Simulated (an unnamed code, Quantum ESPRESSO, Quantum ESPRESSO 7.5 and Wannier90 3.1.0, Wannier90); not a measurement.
## straight Si chain, spacing 2.20 Å: Wannier functions and conductance

How many channels does the wire offer, and does a small Wannier basis get them right? The wire: straight Si chain, spacing 2.20 Å.

Program: Quantum ESPRESSO 7.5 and Wannier90 3.1.0. Level of theory: plane-wave DFT, PBE, GBRV ultrasoft pseudopotentials (cross-check by the unnamed code with PAW datasets). Results are calculated unless marked as measured.

**1. The structure**

The cell holds 1 atom: 1 Si. Cell: a = 8.000 Å, b = 8.000 Å, c = 2.200 Å, α = 90.0°, β = 90.0°, γ = 90.0°. Vacuum lies along a and b. The structure's axis is c.

**2. SCF with pw.x**

Contents of scf.in:

```
&control
  prefix = 'scf'
  outdir = './out'
  pseudo_dir = './pseudo'
  calculation = 'scf'
  tprnfor = .true.
/
&system
  ibrav = 0
  nat = 1
  ntyp = 1
  ecutwfc = 34
  ecutrho = 170
  occupations = 'smearing'
  smearing = 'mv'
  degauss = 0.005
/
&electrons
  conv_thr = 1e-07
  mixing_beta = 0.4
  electron_maxstep = 120
  mixing_mode = 'local-TF'
/
ATOMIC_SPECIES
  Si  28.0850  si_pbe_v1.uspp.F.UPF
CELL_PARAMETERS angstrom
  8.00000000000000 0.00000000000000 0.00000000000000
  0.00000000000000 8.00000000000000 0.00000000000000
  0.00000000000000 0.00000000000000 2.20000000000000
ATOMIC_POSITIONS crystal
  Si  0.000000000000 0.000000000000 0.000000000000
K_POINTS automatic
  1 1 32 0 0 0
```

Command:

```console
$ OMP_NUM_THREADS=1 mpirun -n 2 pw.x -nk 2 -in scf.in > scf.out
```

Output:

```text
Program PWSCF v.7.5 starts
[citation notice left out]

     Parallel version (MPI & OpenMP), running on       2 processor cores
     Number of MPI processes:                 2
     Threads/MPI process:                     1

     MPI processes distributed on     1 nodes
[...]
Current dimensions of program PWSCF are:
     Max number of different atomic species (ntypx) = 10
     Max number of k-points (npk) =  40000
     Max angular momentum in pseudopotentials (lmaxx) =  4
     Message from routine setup:
     using ibrav=0 with symmetry is DISCOURAGED, use correct ibrav instead

     K-points division:     npool     =       2
     Subspace diagonalization in iterative solution of the eigenvalue problem:
     a serial algorithm will be used

     G-vector sticks info
     --------------------
     sticks:   dense  smooth     PW     G-vecs:    dense   smooth      PW
     Sum        3093    2469    793                35669    25411    4617

     Using Slab Decomposition

     bravais-lattice index     =            0
     lattice parameter (alat)  =      15.1178  a.u.
     unit-cell volume          =     950.1655 (a.u.)^3
     number of atoms/cell      =            1
     number of atomic types    =            1
     number of electrons       =         4.00
     number of Kohn-Sham states=            6
     kinetic-energy cutoff     =      34.0000  Ry
     charge density cutoff     =     170.0000  Ry
     scf convergence threshold =      1.0E-07
     mixing beta               =       0.4000
     number of iterations used =            8  local-TF  mixing
     Exchange-correlation= SLA  PW   PBE  PBE
                           (   1   4   3   4   0   0   0)

     celldm(1)=  15.117809  celldm(2)=   0.000000  celldm(3)=   0.000000
     celldm(4)=   0.000000  celldm(5)=   0.000000  celldm(6)=   0.000000

     crystal axes: (cart. coord. in units of alat)
               a(1) = (   1.000000   0.000000   0.000000 )
               a(2) = (   0.000000   1.000000   0.000000 )
               a(3) = (   0.000000   0.000000   0.275000 )

     reciprocal axes: (cart. coord. in units 2 pi/alat)
               b(1) = (  1.000000  0.000000  0.000000 )
               b(2) = (  0.000000  1.000000  0.000000 )
               b(3) = (  0.000000  0.000000  3.636364 )

     PseudoPot. # 1 for Si read from file:
     ./pseudo/si_pbe_v1.uspp.F.UPF
     Pseudo is Ultrasoft + core correction, Zval =  4.0
     Generated by new atomic code, or converted to UPF format
     Using radial grid of  899 points,  6 beta functions with:
                l(1) =   0
                l(2) =   0
                l(3) =   1
                l(4) =   1
                l(5) =   2
                l(6) =   2
     Q(r) pseudized with  8 coefficients,  rinner =    0.900   0.900   0.900
                                                       0.900   0.900

     atomic species   valence    mass     pseudopotential
     Si                4.00    28.08500     Si( 1.00)

     16 Sym. Ops., with inversion, found

   Cartesian axes

     site n.     atom                  positions (alat units)
         1        Si     tau(   1) = (   0.0000000   0.0000000   0.0000000  )

     number of k points=    17  Marzari-Vanderbilt smearing, width (Ry)=  0.0050
                       cart. coord. in units 2pi/alat
        k(    1) = (   0.0000000   0.0000000   0.0000000), wk =   0.0625000
        k(    2) = (   0.0000000   0.0000000   0.1136364), wk =   0.1250000
        k(    3) = (   0.0000000   0.0000000   0.2272727), wk =   0.1250000
        k(    4) = (   0.0000000   0.0000000   0.3409091), wk =   0.1250000
        k(    5) = (   0.0000000   0.0000000   0.4545455), wk =   0.1250000
        k(    6) = (   0.0000000   0.0000000   0.5681818), wk =   0.1250000
        k(    7) = (   0.0000000   0.0000000   0.6818182), wk =   0.1250000
        k(    8) = (   0.0000000   0.0000000   0.7954545), wk =   0.1250000
        k(    9) = (   0.0000000   0.0000000   0.9090909), wk =   0.1250000
        k(   10) = (   0.0000000   0.0000000   1.0227273), wk =   0.1250000
[...]
k(   17) = (   0.0000000   0.0000000  -1.8181818), wk =   0.0625000

     Dense  grid:    35669 G-vectors     FFT dimensions: (  64,  64,  18)

     Smooth grid:    25411 G-vectors     FFT dimensions: (  60,  60,  15)

     Estimated max dynamical RAM per process >      75.81 MB

     Estimated total dynamical RAM >     142.92 MB

     Initial potential from superposition of free atoms

     starting charge       3.9993, renormalised to       4.0000

     negative rho (up, down):  9.221E-06 0.000E+00
     Starting wfcs are    4 randomized atomic wfcs +    2 random wfcs

     total cpu time spent up to now is        0.6 secs

     per-process dynamical memory:    23.3 Mb

     Self-consistent Calculation

     iteration #  1     ecut=    34.00 Ry     beta= 0.40
     Davidson diagonalization with overlap
     ethr =  1.00E-02,  avg # of iterations =  7.5

     Threshold (ethr) on eigenvalues was too large:
     Diagonalizing with lowered threshold

     Davidson diagonalization with overlap
     ethr =  6.22E-04,  avg # of iterations =  1.8

     total cpu time spent up to now is        1.9 secs

     total energy              =      -9.45203920 Ry
     estimated scf accuracy    <       0.02532589 Ry

     iteration #  2     ecut=    34.00 Ry     beta= 0.40
[...]
total energy              =      -9.44535317 Ry
     estimated scf accuracy    <       0.01404558 Ry

     iteration #  3     ecut=    34.00 Ry     beta= 0.40
[...]
total energy              =      -9.44684374 Ry
     estimated scf accuracy    <       0.00089600 Ry

     iteration #  4     ecut=    34.00 Ry     beta= 0.40
[...]
total energy              =      -9.44665123 Ry
     estimated scf accuracy    <       0.00047234 Ry

     iteration #  5     ecut=    34.00 Ry     beta= 0.40
[...]
negative rho (up, down):  2.658E-05 0.000E+00

[...]
total energy              =      -9.44683595 Ry
     estimated scf accuracy    <       0.00007925 Ry

     iteration #  6     ecut=    34.00 Ry     beta= 0.40
[...]
c_bands:  1 eigenvalues not converged
[...]
negative rho (up, down):  1.555E-05 0.000E+00

[...]
total energy              =      -9.44683171 Ry
     estimated scf accuracy    <       0.00003746 Ry

     iteration #  7     ecut=    34.00 Ry     beta= 0.40
[...]
negative rho (up, down):  1.394E-05 0.000E+00

[...]
total energy              =      -9.44684414 Ry
     estimated scf accuracy    <       0.00000326 Ry

     iteration #  8     ecut=    34.00 Ry     beta= 0.40
[...]
negative rho (up, down):  1.449E-05 0.000E+00

[...]
total energy              =      -9.44684415 Ry
     estimated scf accuracy    <       0.00000090 Ry

     iteration #  9     ecut=    34.00 Ry     beta= 0.40
[...]
negative rho (up, down):  1.393E-05 0.000E+00

[...]
End of self-consistent calculation

          k = 0.0000 0.0000 0.0000 (  3123 PWs)   bands (ev):

   -12.9487  -4.8777  -4.8777   0.1255   1.5109   2.3403

          k = 0.0000 0.0000 0.1136 (  3151 PWs)   bands (ev):

   -12.9201  -4.8499  -4.8499   0.1539   1.5411   2.3702

          k = 0.0000 0.0000 0.2273 (  3171 PWs)   bands (ev):

   -12.8344  -4.7666  -4.7666   0.2387   1.6316   2.4604

          k = 0.0000 0.0000 0.3409 (  3191 PWs)   bands (ev):

   -12.6917  -4.6278  -4.6278   0.3786   1.7825   2.6102

          k = 0.0000 0.0000 0.4545 (  3183 PWs)   bands (ev):

   -12.4926  -4.4336  -4.4336   0.5708   1.9937   2.8199

          k = 0.0000 0.0000 0.5682 (  3172 PWs)   bands (ev):

   -12.2374  -4.1840  -4.1840   0.8089   2.2651   3.0895

[...]
the Fermi energy is    -3.5165 ev

!    total energy              =      -9.44684437 Ry
     estimated scf accuracy    <          4.3E-09 Ry
     smearing contrib. (-TS)   =      -0.00029531 Ry
     internal energy E=F+TS    =      -9.44654907 Ry

     The total energy is F=E-TS. E is the sum of the following terms:
     one-electron contribution =      -9.43415141 Ry
     hartree contribution      =       5.15470807 Ry
     xc contribution           =      -4.12429742 Ry
     ewald contribution        =      -1.04280831 Ry

     convergence has been achieved in   9 iterations

     negative rho (up, down):  1.393E-05 0.000E+00

     Forces acting on atoms (cartesian axes, Ry/au):

     atom    1 type  1   force =     0.00000000    0.00000000    0.00000000

     Total force =     0.000000     Total SCF correction =     0.000000

[...]
=------------------------------------------------------------------------------=
   JOB DONE.
=------------------------------------------------------------------------------=
```

It took 8.3 s on 2 MPI ranks of Arm Neoverse N1, shared host; peak memory 0.22 GiB.

This step gave:

```
free energy  : -128.5309 eV
Fermi energy : -3.517 eV
```

The program's own clock; routines nest. Time by routine:

```
  routine  wall time (s)  calls
    PWSCF           7.74      1
electrons           6.96      1
  c_bands           2.94     10
  cegterg           2.65     90
    h_psi           2.29    417
     fftw           2.18   3690
 vloc_psi           2.09    417
 sum_band           1.52     10
  mix_rho           1.28     10
     newd           0.97     10
     ffts            0.6    748
 init_run           0.49      1
 v_of_rho           0.35     10
   hinit0            0.2      1
```

The run needed 9 iterations to bring the estimated error under 1e-07 Ry.

**3. Full uniform mesh without symmetry**

Wannier90 needs the states on a whole uniform mesh, listed point by point, without symmetry.

Contents of nscf.in:

```
&control
  prefix = 'nscf'
  outdir = './out'
  pseudo_dir = './pseudo'
  calculation = 'nscf'
/
&system
  ibrav = 0
  nat = 1
  ntyp = 1
  ecutwfc = 34
  ecutrho = 170
  occupations = 'smearing'
  smearing = 'mv'
  degauss = 0.005
  nosym = .true.
  noinv = .true.
  nbnd = 12
/
&electrons
  conv_thr = 1e-09
  mixing_beta = 0.4
  electron_maxstep = 120
  mixing_mode = 'local-TF'
  diago_full_acc = .true.
/
ATOMIC_SPECIES
  Si  28.0850  si_pbe_v1.uspp.F.UPF
CELL_PARAMETERS angstrom
  8.00000000000000 0.00000000000000 0.00000000000000
  0.00000000000000 8.00000000000000 0.00000000000000
  0.00000000000000 0.00000000000000 2.20000000000000
ATOMIC_POSITIONS crystal
  Si  0.000000000000 0.000000000000 0.000000000000
K_POINTS crystal
16
  0.0000000000 0.0000000000 0.0000000000 0.0625
  0.0000000000 0.0000000000 0.0625000000 0.0625
  0.0000000000 0.0000000000 0.1250000000 0.0625
  0.0000000000 0.0000000000 0.1875000000 0.0625
  0.0000000000 0.0000000000 0.2500000000 0.0625
  0.0000000000 0.0000000000 0.3125000000 0.0625
  0.0000000000 0.0000000000 0.3750000000 0.0625
  0.0000000000 0.0000000000 0.4375000000 0.0625
  0.0000000000 0.0000000000 0.5000000000 0.0625
  0.0000000000 0.0000000000 0.5625000000 0.0625
  0.0000000000 0.0000000000 0.6250000000 0.0625
  0.0000000000 0.0000000000 0.6875000000 0.0625
  0.0000000000 0.0000000000 0.7500000000 0.0625
  0.0000000000 0.0000000000 0.8125000000 0.0625
  0.0000000000 0.0000000000 0.8750000000 0.0625
  0.0000000000 0.0000000000 0.9375000000 0.0625
```

Command:

```console
$ cp -r out/scf.save out/nscf.save
$ cp out/scf.xml out/nscf.xml
$ OMP_NUM_THREADS=1 mpirun -n 2 pw.x -nk 1 -in nscf.in > nscf.out
```

Output:

```text
[banner, memory and clock lines left out]
Program PWSCF v.7.5 starts
[citation notice left out]

[...]
bravais-lattice index     =            0
     lattice parameter (alat)  =      15.1178  a.u.
     unit-cell volume          =     950.1655 (a.u.)^3
     number of atoms/cell      =            1
     number of atomic types    =            1
     number of electrons       =         4.00
     number of Kohn-Sham states=           12
     kinetic-energy cutoff     =      34.0000  Ry
     charge density cutoff     =     170.0000  Ry
     Exchange-correlation= SLA  PW   PBE  PBE
                           (   1   4   3   4   0   0   0)

[...]
PseudoPot. # 1 for Si read from file:
     ./pseudo/si_pbe_v1.uspp.F.UPF
     Pseudo is Ultrasoft + core correction, Zval =  4.0
     Generated by new atomic code, or converted to UPF format
     Using radial grid of  899 points,  6 beta functions with:
                l(1) =   0
                l(2) =   0
                l(3) =   1
                l(4) =   1
                l(5) =   2
                l(6) =   2
     Q(r) pseudized with  8 coefficients,  rinner =    0.900   0.900   0.900
                                                       0.900   0.900

     atomic species   valence    mass     pseudopotential
     Si                4.00    28.08500     Si( 1.00)

     No symmetry found

[...]
number of k points=    16  Marzari-Vanderbilt smearing, width (Ry)=  0.0050
[...]
Dense  grid:    35669 G-vectors     FFT dimensions: (  64,  64,  18)

     Smooth grid:    25411 G-vectors     FFT dimensions: (  60,  60,  15)

     The potential is recalculated from file :
     ./out/nscf.save/charge-density

     negative rho (up, down):  1.393E-05 0.000E+00
     Starting wfcs are    4 randomized atomic wfcs +    8 random wfcs

     Band Structure Calculation
     Davidson diagonalization with overlap
     c_bands:  1 eigenvalues not converged

     ethr =  2.50E-11,  avg # of iterations = 57.0

     End of band structure calculation

          k = 0.0000 0.0000 0.0000 (  3123 PWs)   bands (ev):

   -12.9482  -4.8774  -4.8774   0.1253   1.5102   2.3405   3.1248   3.1248
     3.4115   5.4345   5.6539   5.6539

          k = 0.0000 0.0000 0.2273 (  3171 PWs)   bands (ev):

   -12.8339  -4.7663  -4.7663   0.2384   1.6309   2.4604   3.2443   3.2443
     3.5053   5.5530   5.7726   5.7726

[...]
the Fermi energy is    -3.5287 ev
     (compare with:    -3.5165 eV, computed in scf)

[...]
```

It took 9.2 s on 2 MPI ranks; peak memory 0.1 GiB.

Read from the output:

| Property | Result |
| --- | --- |
| Fermi energy | -3.529 eV |

The program's own clock; routines nest. Time by routine:

```csv
routine,wall time (s),calls
PWSCF,8.61,1
electrons,8.23,1
c_bands,8.23,1
cegterg,8,52
h_psi,6.42,980
vloc_psi,6.03,980
fftw,5.56,13368
init_run,0.25,1
cdiaghg,0.2,928
h_psi:calbec,0.19,980
calbec,0.19,980
add_vuspsi,0.17,980
s_psi,0.16,980
hinit0,0.11,1
```

(Part 1 of 4 ends here.)

[Logs are printed without paths, hosts, clocks, repeated set-up lines and the standing remarks that a program may print on its own settings, such as how far it seeks lower states.]

[Hosts, paths, dates, database ids (printed as entryN), source tags and the programs' standing remarks are cut or masked in the printed files.]

[Maps of the electrostatic potential energy from the unnamed code leave out the sawtooth potential of an applied field or a dipole correction, so their vacuum need not be flat; planar profiles and work functions include it.]
